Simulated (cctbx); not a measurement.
# X-rays or neutrons for the lightest atoms?

Cell a = 8.3910 Å, b = 3.9440 Å, c = 7.5550 Å, α = 90.00°, β = 90.00°, γ = 90.00°; space group Pmna (no. 53); content Br4 Cu2 O4 H8. The heavier atoms are placed; H is still missing.

The data are simulated with cctbx, not measured: Mo Kα, λ = 0.71073 Å, to d = 0.6 Å, 95 % of the full sphere, strongest reflection 5000 counts, noise from counting, a 6 % proportional error and a noise floor of 15 counts (s.d.); no absorption.

Refinement without H (map in e/Å³):

```text
Rint 0.094, 641 unique reflections to 0.60 A
cycle     R1     wR2    GooF  max shift (A)
   1  0.1769  0.3518   5.765   0.02697
   2  0.0364  0.0770   1.262   0.00001
final R1 0.0364 wR2 0.0770 GooF 1.262  parameters 6  data/parameter 106.8
atom        x        y        z      Ueq    occ   su(xyz)  su(Uiso or U11)
Br1    0.00000  0.60796  0.75399   0.0077  1.000  0.00013  0.0001
Cu1    0.50000  0.00000  0.50000   0.0100  1.000  0.00000  0.0002
O1     0.73572  0.00000  0.50000   0.0268  1.000  0.00065  0.0010
difference map: max 3.48 min -3.20 rms 0.51
Q1    0.0000  0.9884  0.0540    4    3.53  0.41 A from Cu1
Q2    0.0000  0.3668  0.2896    4    2.52  0.34 A from Br1
Q3    0.0000  0.4575  0.7904    4    2.51  0.65 A from Br1
Q4    0.1985  0.1756  0.4314    8    2.07  1.03 A from O1
Q5    0.2011  0.0929  0.2186    8    1.81  1.72 A from O1
Q6    0.0510  0.3350  0.7174    8    1.68  1.19 A from Br1
Q7    0.1128  0.3562  0.0574    8    1.61  1.72 A from Br1
Q8    0.0919  0.0689  0.2166    8    1.56  1.51 A from Br1
```

The data are simulated with cctbx, not measured: neutrons of λ = 1.17 Å, to d = 0.7 Å, 95 % of the full sphere, strongest reflection 5000 counts, noise from counting, a 6 % proportional error and a noise floor of 15 counts (s.d.); no absorption.

Refinement without H (map in fm/Å³; only maxima are listed):

```text
Rint 0.077, 409 unique reflections to 0.70 A
cycle     R1     wR2    GooF  max shift (A)
   1  0.3667  0.6573  12.789   0.05445
   2  0.2920  0.5601  10.899   0.00004
final R1 0.2921 wR2 0.5601 GooF 10.899  parameters 6  data/parameter 68.2
atom        x        y        z      Ueq    occ   su(xyz)  su(Uiso or U11)
Br1    0.00000  0.60653  0.75393   0.0037  1.000  0.00174  0.0017
Cu1    0.50000  0.00000  0.50000   0.0032  1.000  0.00000  0.0019
O1     0.73747  0.00000  0.50000   0.0203  1.000  0.00149  0.0024
difference map: max 13.16 min -20.86 rms 1.63
Q1    0.0000  0.3855  0.2310    4   13.31  0.12 A from Br1
Q2    0.0000  0.0000  0.0000    2   12.30  0.00 A from Cu1
Q3    0.0000  0.3782  0.6896    4    6.63  1.02 A from Br1
Q4    0.1909  0.1271  0.9152    8    5.68  0.90 A from O1
Q5    0.2293  0.0000  0.0000    4    5.39  0.07 A from O1
Q6    0.1067  0.3826  0.3250    8    2.85  1.08 A from Br1
Q7    0.0781  0.1196  0.5806    8    2.55  1.73 A from O1
Q8    0.1494  0.1347  0.3398    8    2.53  1.63 A from O1
```

**Question.** Where is H, and which data fix it better?

H sits at (0.6938, 0.1216, 0.0813). Adding it takes R1 from 0.036 to 0.034 with X-rays and from 0.292 to 0.039 with neutrons. Its largest coordinate s.u. is 0.01579 with X-rays and 0.00061 with neutrons, so neutrons fix it better in these data. In the X-ray map Q4 marks it. No listed neutron peak is on it. Natural H has a negative scattering length, so it shows as a hole in the neutron map (minimum -20.9), not among the maxima.

Final neutron refinement:

```text
Rint 0.077, 409 unique reflections to 0.70 A
cycle     R1     wR2    GooF  max shift (A)
   1  0.2204  0.4595   8.986   0.05913
   2  0.0390  0.0917   1.794   0.00002
final R1 0.0390 wR2 0.0917 GooF 1.794  parameters 10  data/parameter 40.9
atom        x        y        z      Ueq    occ   su(xyz)  su(Uiso or U11)
Br1    0.00000  0.60791  0.75387   0.0079  1.000  0.00023  0.0002
Cu1    0.50000  0.00000  0.50000   0.0101  1.000  0.00000  0.0003
O1     0.73404  0.00000  0.50000   0.0264  1.000  0.00021  0.0004
H1     0.69408  0.12154  0.08105   0.0323  1.000  0.00061  0.0004
difference map: max 2.00 min -1.30 rms 0.19
Q1    0.2334  0.1153  0.9919    8    2.08  0.46 A from O1
Q2    0.0000  0.4384  0.1989    4    1.15  0.40 A from Br1
Q3    0.0000  0.0014  0.0537    4    0.71  0.41 A from Cu1
Q4    0.0000  0.3461  0.2989    4    0.67  0.44 A from Br1
Q5    0.0000  0.3706  0.7063    4    0.63  1.00 A from Br1
Q6    0.1135  0.0000  0.0000    4    0.60  0.95 A from Cu1
```

This is a model crystal, built by substitution and not relaxed, with assumed displacement parameters.

Measured cost of this study's runs, whether or not they are used above (cctbx, CuH4Br2O2), all on 1 thread of Intel Xeon at 2.60GHz (Ice Lake), shared host:

| run | runs | wall time |
| --- | --- | --- |
| simulated reflections | 2 | 0.23 to 0.24 s each |
| refinement | 4 | 0.32 to 0.35 s each |

[Middle refinement cycles are left out of these outputs.]

[Logs are printed without paths, hosts, clocks, repeated set-up lines and the standing remarks that a program may print on its own settings, such as how far it seeks lower states.]
